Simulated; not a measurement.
A series of runs on GeH (chair-type functionalised monolayer).

The cell holds 4 atoms: 2 Ge and 2 H. Its edges and angles: a = 3.966 Å, b = 3.966 Å, c = 30.800 Å, α = 90.0°, β = 90.0°, γ = 120.0°. It derives from Ge1H1. Vacuum lies along c.

```xyz
4
Lattice="3.9656 0.0000 0.0000 -1.9828 3.4343 0.0000 0.0000 0.0000 30.8000" Properties=species:S:1:pos:R:3
Ge    0.0000    2.2896   15.7653
Ge    1.9828    1.1448   15.0347
H     0.0000    2.2896   17.3060
H     1.9828    1.1448   13.4940
```

The structure was relaxed with LDA. The runs that relaxed it are not among those shown.

G0W0 on LDA, 6×6×1 mesh, PAW set soft_1 files, bands and screening cutoff raised together. Program: an electronic-structure code.

```tsv
run	1000 / bands	G0W0 gap (eV)
2033 bands, 165 eV	0.4919	2.341
525 bands, 66 eV	1.905	2.370
195 bands, 33 eV	5.128	2.161
```

**Question.** Fit the values against 1000 / bands by a straight line and predict the withheld run, 1113 bands, 110 eV (1000 / bands = 0.8985). How good is the prediction?

Least squares: the means are x = 2.508 and y = 2.290 eV; Σ(x − x̄)(y − ȳ) = -0.4894 and Σ(x − x̄)² = 11.29, so the slope is -0.04333.

G0W0: 2.399 −0.0433 x eV, with an r.m.s. residual of 0.039 eV. It predicts 2.360 eV; the run gave 2.391 eV, a miss of +0.031 eV, 13 % of the range of the series.

With all rows in place the slope between neighbours lies between -0.06493 and +0.1232, so the series is no line and its intercept is not to be trusted.

Limits: not at the basis limit; coarse mesh for a sheet; no spin-orbit coupling.

[Paths, hosts, dates, memory and timing lines, banners, echoed tables and standing remarks are left out of the program output.]

Measured cost of this study's runs, whether or not they are used above (G0W0, LDA, GeH, 4 atoms, k-mesh 6×6×1, cutoff 420 eV, contour deformation), all on 1 × NVIDIA H100 80GB HBM3 (shared by up to 6 runs) with 2 threads of AMD EPYC 7R13 (Zen 3), shared host:

| empty bands | screening cutoff | wall time |
| --- | --- | --- |
| 1098 | 110 eV | 38 s |
| 510 | 66 eV | 21 s |
| 180 | 33 eV | 9 s |
| 2018 | 165 eV | 2.1 min |

[Logs are printed without paths, hosts, clocks, repeated set-up lines and the standing remarks that a program may print on its own settings, such as how far it seeks lower states.]

[Runs of the session that timed out or met a known fault of the program may be left out.]

[Cells called generated may have been cut or substituted from an entry of the Crystallography Open Database or the Materials Project.]

[Hosts, paths, dates, database ids (printed as entryN), source tags and the programs' standing remarks are cut or masked in the printed files.]
